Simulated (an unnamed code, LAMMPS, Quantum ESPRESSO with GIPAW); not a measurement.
# What 19F and 9Be NMR sees in a model fluoroberyllate glass

The model is a fluoroberyllate glass of 39 atoms, Be13F26, relaxed by DFT.

```csv
atom,surroundings,further,mean bond (Å),bridge angle (°)
Be1,Q4,next 4 Be,1.577,155
Be2,Q4,next 4 Be,1.584,145
Be3,Q4,next 4 Be,1.579,143
Be4,Q4,next 4 Be,1.559,124
Be5,Q4,next 4 Be,1.568,131
Be6,Q4,next 4 Be,1.576,152
Be7,Q4,next 4 Be,1.571,154
Be8,Q4,next 4 Be,1.582,143
Be9,Q4,next 4 Be,1.572,144
Be10,Q4,next 4 Be,1.571,142
Be11,Q4,next 4 Be,1.570,141
Be12,Q4,next 4 Be,1.562,127
Be13,Q4,next 4 Be,1.574,145
F14,bridging Be-F-Be,-,1.557,118
F15,bridging Be-F-Be,-,1.550,158
F16,bridging Be-F-Be,-,1.575,142
F17,bridging Be-F-Be,-,1.575,156
F18,bridging Be-F-Be,-,1.566,131
F19,bridging Be-F-Be,-,1.575,152
F20,bridging Be-F-Be,-,1.560,158
F21,bridging Be-F-Be,-,1.564,164
F22,bridging Be-F-Be,-,1.577,141
F23,bridging Be-F-Be,-,1.572,130
F24,bridging Be-F-Be,-,1.590,137
F25,bridging Be-F-Be,-,1.586,127
F26,bridging Be-F-Be,-,1.580,175
F27,bridging Be-F-Be,-,1.587,170
F28,bridging Be-F-Be,-,1.572,135
F29,bridging Be-F-Be,-,1.593,128
F30,bridging Be-F-Be,-,1.557,124
F31,bridging Be-F-Be,-,1.582,139
F32,bridging Be-F-Be,-,1.577,152
F33,bridging Be-F-Be,-,1.574,138
F34,bridging Be-F-Be,-,1.557,156
F35,bridging Be-F-Be,-,1.570,121
F36,bridging Be-F-Be,-,1.580,148
F37,bridging Be-F-Be,-,1.576,136
F38,bridging Be-F-Be,-,1.571,117
F39,bridging Be-F-Be,-,1.564,138
```

Q: Estimate the NMR parameters of these atoms (PBE; GIPAW shieldings, PAW field gradients).

σ_iso holds no macroscopic shape term. C_Q is for 9Be.

```csv
atom,σ_iso (ppm),span (ppm),C_Q (MHz),η_Q
Be1,100.69,2.5,0.19,0.85
Be2,100.33,5.6,0.20,0.64
Be3,100.31,6.6,0.21,0.86
Be4,99.19,6.9,-0.22,0.09
Be5,99.57,7.3,0.32,0.51
Be6,100.55,4.7,-0.21,0.52
Be7,100.60,5.2,-0.16,0.55
Be8,100.30,5.9,-0.17,0.78
Be9,100.25,5.9,0.18,0.94
Be10,100.12,4.8,-0.19,0.28
Be11,100.12,6.9,-0.30,0.72
Be12,99.38,8.1,-0.26,0.59
Be13,100.32,6.4,0.24,0.21
F14,348.5,-,-,-
F15,349.6,-,-,-
F16,351.6,-,-,-
F17,360.0,-,-,-
F18,354.8,-,-,-
F19,344.3,-,-,-
F20,345.1,-,-,-
F21,350.3,-,-,-
F22,357.9,-,-,-
F23,351.9,-,-,-
F24,362.8,-,-,-
F25,359.1,-,-,-
F26,364.0,-,-,-
F27,364.6,-,-,-
F28,340.3,-,-,-
F29,356.1,-,-,-
F30,351.3,-,-,-
F31,353.7,-,-,-
F32,351.7,-,-,-
F33,356.6,-,-,-
F34,351.1,-,-,-
F35,339.5,-,-,-
F36,354.4,-,-,-
F37,356.4,-,-,-
F38,337.6,-,-,-
F39,353.8,-,-,-
```

Over the 13 sites of class Q4, σ_iso rises with the mean bridging angle, by 0.048 ppm for each degree (correlation +0.99). A cell this small, quenched at 100 K/ps, samples local units but gives no reliable shares of them. Strain and the lack of motion tend to raise the couplings of tetrahedral and modifier sites above measured ones. The whole network was quenched as a silicate, then turned into its fluoroberyllate analogue by swapping every element, and only relaxed afterwards. The response used a single k-point, (¼, ¼, ¼). In tests on three oxide cells of about 25 atoms that left errors of 1 to 3.5 ppm on Si and Al, under 1 ppm on B, Li and H and 5 to 12 ppm on O (r.m.s., against a shifted 2×2×2 mesh); other nuclei were not tested. Spans missed by up to 10 ppm on Si and Al and by tens of ppm on O, so none are given for anions.

Source: calculation with the unnamed code and Quantum ESPRESSO with GIPAW.

Wall times in the study that this comes from, which may hold more runs than are used here (PBE, BeF2, 39 atoms), on shared hosts:

| program | run | k-mesh | cutoff | hardware | wall time |
| --- | --- | --- | --- | --- | --- |
| unnamed code | SCF and fields at the nuclei | 2×2×2 | 420 eV | 4 threads of Arm Neoverse V1 | 19 s |

Each time is that of one step. Some steps read the files of earlier runs, which need not all be listed here.

[Logs are printed without paths, hosts, clocks, repeated set-up lines and the standing remarks that a program may print on its own settings, such as how far it seeks lower states.]

[Hosts, paths, dates, database ids (printed as entryN), source tags and the programs' standing remarks are cut or masked in the printed files.]

[Where a shifted k mesh is named, it is that of the shielding runs; field gradients and relaxations by the unnamed code can have run on the unshifted mesh.]

[This study's Quantum ESPRESSO runs used a patched development version (8.0dev).]
